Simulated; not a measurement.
# LaH3 (model cell, started as ReO3 type): following an unstable mode, part 3 of 3

Which phase does LaH3 (model cell, started as ReO3 type) fall into along its unstable mode, and how much energy does it gain?

DFT PBE, scalar-relativistic, plane waves, PAW.

So far. Step 5 (Energy along the mode, all amplitudes (two of the runs …): The lowest of the steps tried is at 0.32 Å, 0.713 meV/atom below the parent; the bottom of the well need not coincide with a step. Step 7 (The new phase in its own primitive cell): The largest force component left is 0.20 meV/Å and the pressure is 0.000 GPa, within the tolerances set. The cell now holds 22.09 Å³/atom. The relaxed cell has a, b, c = 8.553, 4.511, 4.581 Å (conventional setting).

The structure was built from a prototype and need not be the compound's stable phase.

### 8. Modes of the new phase, k-mesh 4×6×6

A relaxed structure may still be a saddle point, so its zone-centre modes are computed. The response to a homogeneous field gives the Born charges and the dielectric tensor, and its change with displacement the Raman tensors.

input.yaml reads:

```yaml
crystal:
  lattice:
    - [8.5531195745, 0.0, 0.0]
    - [0.0, 4.511205993, 0.0]
    - [0.0, 0.0, 4.5806890452]
  atoms:
    - { symbol: La, position: [0.75, 0.0, 0.8369815072] }
    - { symbol: La, position: [0.25, 0.0, 0.1630184928] }
    - { symbol: H, position: [0.75, 0.0, 0.3363461231] }
    - { symbol: H, position: [0.25, 0.0, 0.6636538769] }
    - { symbol: H, position: [0.75, 0.5, 0.7208466074] }
    - { symbol: H, position: [0.25, 0.5, 0.2791533926] }
    - { symbol: H, position: [0.5, 0.0, 0.0] }
    - { symbol: H, position: [0.0, 0.0, 0.0] }
kpoints:
  mp_grid: { grid: [4, 6, 6] }
hamiltonian:
  xc: pbe
scf:
  occupations: { method: fixed }
output:
  eigenvalues: true
phonons:
  method: dfpt
  dielectric: true
  rigid_motions: translations
  raman: true
```

The run is started by

```bash
$ dft run input.yaml --threads 4 --pin off --max-ram 7168MiB --backend cpu --events-out ev --progress --plain --runs-dir out
```

Numbers of over 12 decimals in the logs are rounded to 6 here.

Output:

```text
[...]
Crystal: 8 atoms, lattice volume = 176.745 Å³
Basis set: ecut = 420 eV, 3465 PW (Γ), exchange–correlation on 120×64×64 points (8 copies of the dense FFT grid, shifted against one another)
Bands: 22, of which v1, the nominal top of the filled ones, is band 14 counted from 1 (13 counted from 0)
Symmetry: 8 space group operations
k-points: 76 of 144 (irreducible under 1 space group operation, time reversal used)
[...]
SCF iter   1: F=—  HF=-12596.642635 eV  |F-HF|=—  |Δ(HF+E_count)|=         —  Δρ=6.99e-3  dr2=9.34e-2  ethr=1.77e-3  ⟨swp⟩=5.0  Hψ=6632  notcnv=0  defer=363
[...]
SCF iter   9: F=-12596.621173 eV  HF=-12596.621173 eV  |F-HF|=3.97e-10  |Δ(HF+E_count)|=   7.15e-9  Δρ=1.73e-7  dr2=7.80e-11  ethr=1.00e-12  ⟨swp⟩=17.1  Hψ=15330  notcnv=0
SCF 1 converged in 9 iterations: F = -12596.621173 eV  dr2 = 7.80e-11
[...]
DFPT response loops at Γ: preconditioner auto → none (the input reference at scf.mixing.eps_inf says where Resta's filter doesn't serve); β = 0.50; Broyden in place of MSR1
── the response to a field inside a basis, on 6×10×10 k-points: an SCF that follows is theirs, and a resumed run solves both again ──
Bands: 15, of which v1, the nominal top of the filled ones, is band 14 counted from 1 (13 counted from 0)
k-points: 75 of 600
[...]
Eigensolver: Dense (75 Hₖ)
SCF iter   1: F=—  HF=-12596.617767 eV  |F-HF|=—  |Δ(HF+E_count)|=         —  Δρ=1.87e-4  dr2=1.78e-5  ethr=1.00e-1
[...]
SCF iter   6: F=-12596.617784 eV  HF=-12596.617784 eV  |F-HF|=1.33e-10  |Δ(HF+E_count)|=   1.58e-9  Δρ=1.05e-7  dr2=4.29e-11  ethr=2.92e-12
SCF 1 converged in 6 iterations: F = -12596.617784 eV  dr2 = 4.29e-11
[...]
SCF converged after 9 iterations
Free energy (F): -12596.621173 eV
[...]
Internal energy: -12596.621173 eV  (E = F + TS)
E sigma→0 (E₀):  -12596.621173 eV
Fermi energy:    1.821679 eV
[...]
--- Band table (eV; the first three rows and the last of 76) ---
  k-point 0: bands = [... 10 lower, -0.4299, -0.1833, 0.1206, 0.8479, 4.6595, 4.7709, 4.8107, 4.8166, ... 4 higher]
  k-point 1: bands = [... 10 lower, -0.4009, 0.0498, 0.3612, 0.8206, 4.4276, 4.7411, 4.7868, 4.8217, ... 4 higher]
  k-point 2: bands = [... 10 lower, -0.3795, 0.7662, 0.8662, 1.1015, 3.9560, 4.7288, 4.7576, 4.7747, ... 4 higher]
  k-point 75: bands = [... 10 lower, 1.1218, 1.1218, 1.6792, 1.6792, 3.9508, 3.9508, 4.6627, 4.6627, ... 4 higher]
--- Phonons (Γ-DFPT): 12 representative perturbations + reference, on 76 of 144 k-points (Σ response iterations 43) ---
  k mesh reduced under 1 symmetry operation, with k and −k counted as one. Each operation leaves every solved perturbation unchanged. A smaller set is not considered because the run solves the response to a homogeneous field
  ASR residual: 4.957e-5 → 0.000e0 eV/Å²; symmetrization residual: 9.595e-7 eV/Å²
  ASR residual per site (eV/Å²): 4.28e-5 4.28e-5 2.06e-5 2.06e-5 4.96e-5 4.96e-5 4.12e-5 4.12e-5
  Γ frequencies (cm⁻¹): -363.50 -250.23 -79.84 -44.53 0.00 0.00 0.00 8.44 69.12 95.14 148.41 222.05 271.24 469.86 486.94 488.01 496.25 562.42 1125.67 1126.62 1164.59 1166.05 1271.08 1492.07
  ε∞ (high-frequency dielectric tensor):
        3.443689     0.000000     0.000000
        0.000000     3.386466     0.000000
        0.000000     0.000000     3.586871
  softest optical mode at Γ: -363.50 cm⁻¹; the repairs (sum rule, projections) moved no ω² at Γ by more than (4.44 cm⁻¹)²
  Born effective charges Z* (e; rows j = field, columns β = displacement):
    site 0:
         3.07148   -0.00000    0.00000
         0.00000    3.02123    0.00000
         0.00000    0.00000    3.04506
    site 1:
         3.07148   -0.00000    0.00000
        -0.00000    3.02123    0.00000
         0.00000    0.00000    3.04506
    site 2:
        -0.69714   -0.00000    0.00000
         0.00000   -0.62144    0.00000
         0.00000    0.00000   -1.90902
    site 3:
        -0.69714   -0.00000    0.00000
         0.00000   -0.62144    0.00000
         0.00000    0.00000   -1.90902
    site 4:
        -0.62748    0.00000   -0.00000
         0.00000   -1.82013    0.00000
         0.00000    0.00000   -0.59335
    site 5:
        -0.62748   -0.00000    0.00000
         0.00000   -1.82013    0.00000
         0.00000    0.00000   -0.59335
    site 6:
        -1.74686   -0.00000    0.30575
         0.00000   -0.57966    0.00000
         0.24260    0.00000   -0.54269
    site 7:
        -1.74686   -0.00000   -0.30575
         0.00000   -0.57966    0.00000
        -0.24260    0.00000   -0.54269
  Z* charge neutrality: 1.961e-3 e pre-enforcement
  solved inside a basis spanned on kpoints, on 6×10×10 k-points: ε∞ is read to err by 9.5e-3, Z* by 1.4e-2 e (field_mesh: kpoints solves on kpoints); Z* is corrected for what the basis lacks
  Raman tensors (in the event stream and the table raman_tensors.tsv): an entry may err by 2.9e-2 Å², one of the second-order susceptibility by 9.6e-20 pm/V (basis, points and sum rule); their sum over the sites missed zero by 4.441e-16 Å² ahead of its enforcement
  optical modes at Γ without the LO–TO term, one row a degenerate level:
      ω (cm⁻¹)  modes    IR ((D/Å)²/amu)  static Raman (Å⁴/amu)  depolarisation
       -363.50      1            13.7038                 0.0000               —
       -250.23      1             0.0088                 0.0000               —
        -79.84      1             0.0000                31.5246           0.750
        -44.53      1            29.4240                 0.0000               —
          8.44      1             0.0000                 3.5502           0.750
         69.12      1             0.0000                10.7725           0.105
         95.14      1             0.0000                 3.9269           0.750
        148.41      1             0.0000                43.9994           0.750
        222.05      1            36.9296                 0.0000               —
        271.24      1             0.0000                 0.0000               —
        469.86      1             0.8557                 0.0000               —
        486.94      1             0.0000                 0.0882           0.750
        488.01      1            23.8893                 0.0000               —
        496.25      1             0.0000               297.4216           0.199
        562.42      1             1.4708                 0.0000               —
       1125.67      1             0.0000               225.5821           0.750
       1126.62      1           150.7999                 0.0000               —
       1164.59      1           171.7365                 0.0000               —
       1166.05      1             0.0000                63.8039           0.545
       1271.08      1           142.7690                 0.0000               —
       1492.07      1             5.7114                 0.0000               —
  optical modes at Γ + LO–TO along q̂ = [1.0000, 0.0000, 0.0000]:
      ω (cm⁻¹)  modes    IR ((D/Å)²/amu)  static Raman (Å⁴/amu)  depolarisation
       -332.84      1             2.4971                 0.0000               —
       -250.23      1             0.0088                 0.0000               —
        -79.84      1             0.0000                31.5246           0.750
          8.44      1             0.0000                 3.5502           0.750
         69.12      1             0.0000                10.7725           0.105
         95.14      1             0.0000                 3.9269           0.750
        148.41      1             0.0000                43.9994           0.750
        222.05      1            36.9296                 0.0000               —
        271.24      1             0.0000                 0.0000               —
        298.33      1            20.7523                 0.0000               —
        469.86      1             0.8557                 0.0000               —
        486.94      1             0.0000                 0.0882           0.750
        488.01      1            23.8893                 0.0000               —
        496.25      1             0.0000               297.4216           0.199
        567.17      1             1.5752                 0.0000               —
       1125.67      1             0.0000               225.5821           0.750
       1126.62      1           150.7999                 0.0000               —
       1164.59      1           171.7365                 0.0000               —
       1166.05      1             0.0000                63.8039           0.545
       1467.83      1           162.5430                 0.0000               —
       1492.07      1             5.7114                 0.0000               —
  optical modes at Γ + LO–TO along q̂ = [0.0000, 1.0000, 0.0000]:
      ω (cm⁻¹)  modes    IR ((D/Å)²/amu)  static Raman (Å⁴/amu)  depolarisation
       -363.50      1            13.7038                 0.0000               —
       -250.21      1             0.0013                 0.0000               —
        -79.84      1             0.0000                31.5246           0.750
        -44.53      1            29.4240                 0.0000               —
          8.44      1             0.0000                 3.5502           0.750
         69.12      1             0.0000                10.7725           0.105
         95.14      1             0.0000                 3.9269           0.750
        148.41      1             0.0000                43.9994           0.750
        271.24      1             0.0000                 0.0000               —
        372.18      1            16.5511                 0.0000               —
        469.86      1             0.8557                 0.0000               —
        486.94      1             0.0000                 0.0882           0.750
        488.01      1            23.8893                 0.0000               —
        496.25      1             0.0000               297.4216           0.199
        562.42      1             1.4708                 0.0000               —
       1125.67      1             0.0000               225.5821           0.750
       1164.59      1           171.7365                 0.0000               —
       1166.05      1             0.0000                63.8039           0.545
       1271.08      1           142.7690                 0.0000               —
       1359.79      1           171.1859                 0.0000               —
       1492.07      1             5.7114                 0.0000               —
  optical modes at Γ + LO–TO along q̂ = [0.0000, 0.0000, 1.0000]:
      ω (cm⁻¹)  modes    IR ((D/Å)²/amu)  static Raman (Å⁴/amu)  depolarisation
       -363.50      1            13.7038                 0.0000               —
       -250.23      1             0.0088                 0.0000               —
        -79.84      1             0.0000                31.5246           0.750
        -44.53      1            29.4240                 0.0000               —
          8.44      1             0.0000                 3.5502           0.750
         69.12      1             0.0000                10.7725           0.105
         95.14      1             0.0000                 3.9269           0.750
        148.41      1             0.0000                43.9994           0.750
        222.05      1            36.9296                 0.0000               —
        271.24      1             0.0000                 0.0000               —
        470.35      1             0.0213                 0.0000               —
        486.94      1             0.0000                 0.0882           0.750
        496.25      1             0.0000               297.4216           0.199
        539.74      1            10.0673                 0.0000               —
        562.42      1             1.4708                 0.0000               —
       1125.67      1             0.0000               225.5821           0.750
       1126.62      1           150.7999                 0.0000               —
       1166.05      1             0.0000                63.8039           0.545
       1271.08      1           142.7690                 0.0000               —
       1387.70      1           146.8803                 0.0000               —
       1511.11      1            45.2239                 0.0000               —
```

The job ended after 5.3 min (4 threads of Arm Neoverse V2, shared host; peak memory 2.2 GiB).

This step gave:

```
sum-rule residual before enforcement                    : 4.96e-5 eV/Å²
miss of the charge sum rule                             : 0.001961 e
estimated error of the dielectric tensor                : 0.009534
estimated error of the Born charges                     : 0.01351 e
point group                                             : mmm
highest optical mode at the zone centre (no LO-TO term) : 1492 cm⁻¹
lowest optical zone-centre mode                         : -363.5 cm⁻¹
mean high-frequency dielectric constant                 : 3.472
largest Born charge (third of the trace)                : 3.046 e
top of the zone-centre spectrum with the field          : 1511 cm⁻¹
```

Without the LO-TO term. Patterns of degenerate modes are one choice out of their space. Modes at Γ, with each element's share of the kinetic energy (negative means imaginary):

| mode | frequency (cm⁻¹) | symmetry | La % | H % |
| --- | --- | --- | --- | --- |
| 1 | -363.5 | B3u | 0 | 100 |
| 2 | -250.2 | B2u | 0 | 100 |
| 3 | -79.8 | B3g | 5 | 95 |
| 4 | -44.5 | B3u | 1 | 99 |
| 5 | 0.0 | acoustic | 98 | 2 |
| 6 | 0.0 | acoustic | 98 | 2 |
| 7 | 0.0 | acoustic | 98 | 2 |
| 8 | 8.4 | B3g | 94 | 6 |
| 9 | 69.1 | Ag | 98 | 2 |
| 10 | 95.1 | B2g | 90 | 10 |
| 11 | 148.4 | B2g | 5 | 95 |
| 12 | 222.1 | B2u | 1 | 99 |
| 13 | 271.2 | Au | 0 | 100 |
| 14 | 469.9 | B1u | 0 | 100 |
| 15 | 486.9 | B2g | 5 | 95 |
| 16 | 488.0 | B1u | 1 | 99 |
| 17 | 496.2 | Ag | 1 | 99 |
| 18 | 562.4 | B3u | 0 | 100 |
| 19 | 1125.7 | B3g | 1 | 99 |
| 20 | 1126.6 | B2u | 1 | 99 |
| 21 | 1164.6 | B1u | 1 | 99 |
| 22 | 1166.0 | Ag | 1 | 99 |
| 23 | 1271.1 | B3u | 1 | 99 |
| 24 | 1492.1 | B1u | 0 | 100 |

Displacements in mode 1 (-363.5 cm⁻¹), the largest set to 1:
```
La1 -0.01  0.00  0.00
La2 -0.01  0.00  0.00
H3   1.00  0.00  0.00
H4   1.00  0.00  0.00
H5  -0.32  0.00  0.00
H6  -0.32  0.00  0.00
H7   0.22  0.00  0.68
H8   0.22  0.00 -0.68
```

Displacements in mode 9 (69.1 cm⁻¹), the largest set to 1:
```
La1  0.00  0.00 -0.92
La2  0.00  0.00  0.92
H3   0.00  0.00 -0.90
H4   0.00  0.00  0.90
H5   0.00  0.00 -1.00
H6   0.00  0.00  1.00
H7   0.00  0.00  0.00
H8   0.00  0.00  0.00
```

Optical modes at the zone centre, without and with the macroscopic field of the longitudinal modes; each column is sorted by frequency, so a row need not hold one and the same mode. Modes with and without the field, by row:

| rank among optical modes | no field (cm⁻¹) | q along (1, 0, 0) (cm⁻¹) | q along (0, 1, 0) (cm⁻¹) | q along (0, 0, 1) (cm⁻¹) |
| --- | --- | --- | --- | --- |
| 1 | -363.5 | -332.8 | -363.5 | -363.5 |
| 2 | -250.2 | -250.2 | -250.2 | -250.2 |
| 3 | -79.8 | -79.8 | -79.8 | -79.8 |
| 4 | -44.5 | 8.4 | -44.5 | -44.5 |
| 5 | 8.4 | 69.1 | 8.4 | 8.4 |
| 6 | 69.1 | 95.1 | 69.1 | 69.1 |
| 7 | 95.1 | 148.4 | 95.1 | 95.1 |
| 8 | 148.4 | 222.1 | 148.4 | 148.4 |
| 9 | 222.1 | 271.2 | 271.2 | 222.1 |
| 10 | 271.2 | 298.3 | 372.2 | 271.2 |
| 11 | 469.9 | 469.9 | 469.9 | 470.4 |
| 12 | 486.9 | 486.9 | 486.9 | 486.9 |
| 13 | 488 | 488 | 488 | 496.2 |
| 14 | 496.2 | 496.2 | 496.2 | 539.7 |
| 15 | 562.4 | 567.2 | 562.4 | 562.4 |
| 16 | 1126 | 1126 | 1126 | 1126 |
| 17 | 1127 | 1127 | 1165 | 1127 |
| 18 | 1165 | 1165 | 1166 | 1166 |
| 19 | 1166 | 1166 | 1271 | 1271 |
| 20 | 1271 | 1468 | 1360 | 1388 |
| 21 | 1492 | 1492 | 1492 | 1511 |

Born charge (rows field, columns displacement) (e), principal values of the symmetric part by kind of site:

| atom | atoms with these values | low | middle | high | mean |
| --- | --- | --- | --- | --- | --- |
| La1 | 2 | 3.02 | 3.05 | 3.07 | 3.05 |
| H3 | 2 | -1.91 | -0.70 | -0.62 | -1.08 |
| H5 | 2 | -1.82 | -0.63 | -0.59 | -1.01 |
| H7 | 2 | -1.81 | -0.58 | -0.48 | -0.96 |

In full for La1:

```
3.07 0.00 0.00
0.00 3.02 0.00
0.00 0.00 3.05
```

High-frequency dielectric tensor:

```
3.44 0.00 0.00
0.00 3.39 0.00
0.00 0.00 3.59
```

Transverse modes; imaginary modes are left out. Lines of the infrared spectrum (strongest = 100):

| position (cm⁻¹) | relative intensity |
| --- | --- |
| 8 | 0.0 |
| 69 | 0.0 |
| 95 | 0.0 |
| 148 | 0.0 |
| 222 | 22 |
| 271 | 0.0 |
| 470 | 0.5 |
| 487 | 0.0 |
| 488 | 14 |
| 496 | 0.0 |
| 562 | 0.9 |
| 1126 | 0.0 |
| 1127 | 88 |
| 1165 | 100 |
| 1166 | 0.0 |
| 1271 | 83 |
| 1492 | 3.3 |

Activity x (w_L - w)^4 (n + 1)/w, 532 nm, 300 K; imaginary modes are left out; the tensors are static ones, while 532 nm light lies above the computed direct gap, where resonance would change the heights; modes without the macroscopic field alone. Raman lines, with heights relative to the strongest:

| position (cm⁻¹) | relative intensity |
| --- | --- |
| 8 | 100 |
| 69 | 5.1 |
| 95 | 1.0 |
| 148 | 5.3 |
| 222 | 0.0 |
| 271 | 0.0 |
| 470 | 0.0 |
| 487 | 0.0 |
| 488 | 0.0 |
| 496 | 5.5 |
| 562 | 0.0 |
| 1126 | 1.5 |
| 1127 | 0.0 |
| 1165 | 0.0 |
| 1166 | 0.4 |
| 1271 | 0.0 |
| 1492 | 0.0 |

Before it was imposed, the acoustic sum rule was missed by 5.0e-5 eV/Å² and the charge sum rule by 0.0020 e. Small misses are needed for a sound result but don't prove that mesh and cutoff are converged. The lowest optical mode is imaginary, 363.5i cm⁻¹, so the energy falls along it.

### 9. Results

| Quantity | Value |
| --- | --- |
| unstable mode of the parent | q = (0, 0, -0.5), 200i cm⁻¹ |
| depth at the lowest point sampled | 0.713 meV/atom |
| largest atomic shift at that point | 0.32 Å |
| space group reached (within 0.01 Å) | Pmma |
| energy gained over the parent (first relaxation, on the mesh of the frozen mode) | 22.0 meV/atom |
| volume per atom, phase reached | 22.1 Å³ |
| gap on the k-mesh, phase reached | 1.72 eV |
| lowest optical zone-centre mode, phase reached | -364 cm⁻¹ |
| highest optical mode at the zone centre (no LO-TO term), phase reached | 1492 cm⁻¹ |

In words: Along this mode the structure falls into Pmma, 22.0 meV/atom below the parent. At the parent's cell the well is 0.713 meV/atom deep on the steps tried, with its lowest point at a shift of 0.32 Å. Relaxing atoms and cell changes the gain by +21.29 meV/atom against the lowest step (energies at zero smearing). Most of the total comes from this relaxation. The new phase still has an imaginary mode at the zone centre of its cell, so it is a saddle point on the way to a lower structure. How so shallow a well moves with the k mesh was not tested. Of the 6 patterns followed to their end from this parent, this one ends 215 meV/atom above the lowest, Cmcm. Each path keeps the symmetry of its pattern, so a lower phase may lie along a pattern not tried. Spin-orbit coupling is left out, which can matter for the heavy elements here. The starting cell was built on a prototype and not taken from a measurement, so the phase need not exist.

[Logs are printed without paths, hosts, clocks, repeated set-up lines and the standing remarks that a program may print on its own settings, such as how far it seeks lower states.]

[Hosts, paths, dates, database ids (printed as entryN), source tags and the programs' standing remarks are cut or masked in the printed files.]
